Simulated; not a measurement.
# Stack of 1T-TaS2 under 1T-ZnBr2, unshifted in a perpendicular field, part 2 of 2

Wanted: the out-of-plane response of the stack of 1T-TaS2 under 1T-ZnBr2, unshifted. A positive field points along +c.

Plane-wave DFT, PBEsol-D3(BJ), built-in PAW (the session's first sound run).

So far. Step 11 (Relaxing in the field, field -0.1 V/Å): The dipole is -0.0428 e·Å, -0.0568 e·Å from its value without field.

## (12) Response, atoms relaxed

This step: plane-wave DFT, PBEsol-D3(BJ), built-in PAW; response to a field along the normal, atoms relaxed.

The same analysis on the two relaxed runs holds the ionic part too; their mesh is coarser, so small differences from the held value can come from that.

This step gave:

| Item | Value |
| --- | --- |
| equivalent conductor thickness p/(ε₀AE) | 9.998 Å |
| distance between the outer atoms | 8.902 Å |

Table of dipole of the cell by applied field:

```
applied field (V/Å)  dipole of the cell (e·Å)
            -0.1000                   -0.0428
             0.1000                    0.0711
```

Local field over the applied field, running mean. From the potentials at -0.1 and 0.1 V/Å; running mean over 2.5 Å. Local field over applied field against z:

```
z (Å)  local field over applied field
  4.5                           0.999
  5.0                           0.998
  5.5                           0.993
  6.0                           0.978
  6.5                           0.942
  7.0                           0.877
  7.5                           0.711
  8.0                           0.532
  8.5                           0.403
  9.0                           0.244
  9.5                         -0.0336
 10.0                         -0.0385
 10.5                         -0.0113
 11.0                         -0.0663
 11.5                         -0.0391
 12.0                           0.211
 12.5                           0.230
 13.0                           0.119
 13.5                           0.319
 14.0                           0.484
 14.5                           0.306
 15.0                           0.173
 15.5                           0.158
 16.0                          -0.180
 16.5                          -0.230
 17.0                          0.0888
 17.5                           0.195
 18.0                           0.287
 18.5                           0.569
 19.0                           0.607
 19.5                           0.555
 20.0                           0.735
 20.5                           0.921
 21.0                           0.976
 21.5                           0.993
 22.0                           0.998
 22.5                           0.999
```

Electrons, planar mean, per unit field. Table of induced electron density by z:

```
z (Å)  induced electron density (e/Å³ per V/Å)
  4.5                                   1.6e-6
  5.0                                   9.9e-6
  5.5                                   3.3e-5
  6.0                                   9.6e-5
  6.5                                   2.9e-4
  7.0                                   7.9e-4
  7.5                                  0.00166
  8.0                                  0.00137
  8.5                                  -5.6e-4
  9.0                                 -0.00131
  9.5                                 -0.00380
 10.0                                  -0.0173
 10.5                                   6.9e-4
 11.0                                   0.0163
 11.5                                  0.00243
 12.0                                  0.00137
 12.5                                  0.00172
 13.0                                  0.00137
 13.5                                  0.00494
 14.0                                   0.0121
 14.5                                  0.00282
 15.0                                 -0.00109
 15.5                                  -0.0143
 16.0                                  -0.0368
 16.5                                   0.0365
 17.0                                   0.0177
 17.5                                  0.00532
 18.0                                 -0.00151
 18.5                                  -0.0123
 19.0                                 -0.00971
 19.5                                 -0.00339
 20.0                                 -0.00104
 20.5                                  -3.1e-4
 21.0                                  -9.2e-5
 21.5                                  -2.6e-5
 22.0                                  -7.1e-6
 22.5                                  -1.9e-6
```

The induced dipole is that of a conductor 10.00 Å thick.

## (13) The same run with other settings: scf.n_extra_bands = 1

This step: plane-wave DFT, PBEsol-D3(BJ), built-in PAW.

A run with a changed input: it repeats the earlier run at 0.1 V/Å with scf.n_extra_bands to 1.

input.yaml reads:

```yaml
crystal:
  lattice:
    - [3.4489063475, 0.0, 0.0]
    - [-1.7244531738, 2.9868405122, 0.0]
    - [0.0, 0.0, 26.8978351404]
  atoms:
    - { symbol: S, position: [0.6666666667, 0.3333333333, 0.3345994186] }
    - { symbol: Ta, position: [0.0, 0.0, 0.3894986341] }
    - { symbol: S, position: [0.3333333333, 0.6666666667, 0.4441083937] }
    - { symbol: Br, position: [0.6666666667, 0.3333333333, 0.5492475407] }
    - { symbol: Zn, position: [0.0, 0.0, 0.607201783] }
    - { symbol: Br, position: [0.3333333333, 0.6666666667, 0.6654005814] }
kpoints:
  mp_grid: { grid: [18, 18, 1] }
  band_path:
    path: [[0, 0, 0], [0.5, 0, 0], [0.33333333, 0.33333333, 0], [0, 0, 0]]
    npoints: 16
hamiltonian:
  xc: pbesol
  dispersion: d3bj
scf:
  occupations: { method: fermi_dirac, width: 0.05 }
  convergence: { dr2_threshold: 1.0e-10 }
  n_extra_bands: 1
efield:
  axis: 3
  dipole_correction: true
  ramp_position: 0.9591
  ramp_width: 0.0874
  amplitude: 0.1
output:
  write_potential: true
  write_density: true
  volumetric_format: npy
```

Run with:

```sh
$ dft run input.yaml --threads 4 --pin off --max-ram 12288MiB --backend cpu --events-out ev --progress --plain --runs-dir out
```

It took 16 s on 4 threads of Arm Neoverse V1, shared host; peak memory 0.71 GiB; 63 s of CPU time.

Numbers from this step:

- energy at zero smearing: -20336.9861 eV
- dipole along the normal: 0.06961 e·Å

Electronic bands along the path, in eV, zero at the Fermi level:

```
  point  band 22  band 23  band 24  band 25  band 26  band 27
      Γ    -1.19    -1.19    -0.99    -0.99    -0.07    -0.07
halfway    -2.42    -2.20    -1.85    -1.46    -0.44     1.41
      M    -2.78    -2.32    -2.22    -1.72    -0.92     1.94
halfway    -3.51    -2.98    -2.36    -2.35     0.13     1.90
      K    -3.52    -3.37    -2.64    -2.49     0.94     1.62
halfway    -2.96    -2.41    -2.05    -1.85     0.31     0.83
      Γ    -1.19    -1.19    -0.99    -0.99    -0.07    -0.07
```

```
                     quantity  this run  earlier run  difference
dipole along the normal (e·Å)   0.06961      0.06961     -1.6e-7
```

The dipole moves by under 0.5 % or 5e-5 e·Å. The run took 15 SCF cycles against 14.

Of the bands kept, 2 cross the Fermi level on this path.

## (14) The same run with other settings: hamiltonian.xc = "lda"

This step: plane-wave DFT, PBEsol-D3(BJ), built-in PAW, but for the change named below.

Another changed input: it repeats the earlier run at 0.1 V/Å with hamiltonian.xc from pbesol to lda.

input.yaml, as its differences from that of step 13:

```diff
@@ -18,3 +18,3 @@
 hamiltonian:
-  xc: pbesol
+  xc: lda
   dispersion: d3bj
@@ -23,3 +23,2 @@
   convergence: { dr2_threshold: 1.0e-10 }
-  n_extra_bands: 1
 efield:
```

The job ended after 19 s (4 threads; peak memory 0.75 GiB; 74 s of CPU time).

Numbers from this step:

```yaml
energy_at_zero_smearing: -20062.7394 eV
dipole_along_the_normal: 0.06950 e·Å
```

The electronic bands at the labelled points (eV, zero at the Fermi level):

```
  point  band 22  band 23  band 24  band 25  band 26  band 27  band 28  band 29
      Γ    -1.17    -1.17    -0.95    -0.95    -0.07    -0.07     0.67     2.71
halfway    -2.40    -2.16    -1.81    -1.44    -0.43     1.40     1.74     3.11
      M    -2.74    -2.31    -2.17    -1.71    -0.91     1.84     2.01     2.42
halfway    -3.47    -2.94    -2.36    -2.33     0.14     1.87     2.01     2.38
      K    -3.47    -3.31    -2.64    -2.47     0.92     1.60     1.64     2.49
halfway    -2.94    -2.40    -2.04    -1.81     0.31     0.83     2.16     3.07
      Γ    -1.17    -1.17    -0.95    -0.95    -0.07    -0.07     0.67     2.71
```

```
                     quantity  this run  earlier run  difference
dipole along the normal (e·Å)   0.06950      0.06961     -1.1e-4
```

The dipole moves by under 0.5 % or 5e-5 e·Å.

Of the bands kept, 2 cross the Fermi level on this path.

## (15) Outcome

```yaml
gap_without_field: none
work_function_upper_face: 4.93 eV
step_between_the_vacuum_levels: -0.247 eV
equivalent_conductor_thickness_atoms_held: 9.75 Å
equivalent_conductor_thickness_atoms_relaxed: 10.00 Å
```

**Reading.** The induced dipole equals that of a perfect conductor 9.75 Å thick, while the outer atoms lie 8.90 Å apart. The two faces differ: the vacuum level above lies 0.25 eV lower than the one below. Letting the atoms follow the field adds 0.25 Å to the equivalent conductor thickness: the ionic part of the response. There is no gap over 0.03 eV, with or without the field. The first relaxation ran with spin and lost its moment, and the later runs have none; other magnetic states were not tried. Spin-orbit coupling is left out, which matters for the bands of elements this heavy. With this functional, D3(BJ) tends to leave the relaxed cell short of measured lattice constants, by some per cent.

[Logs are printed without paths, hosts, clocks, repeated set-up lines and the standing remarks that a program may print on its own settings, such as how far it seeks lower states.]

[Hosts, paths, dates, database ids (printed as entryN), source tags and the programs' standing remarks are cut or masked in the printed files.]

[Maps of the electrostatic potential energy from the program leave out the sawtooth potential of an applied field or a dipole correction, so their vacuum need not be flat; planar profiles and work functions include it.]
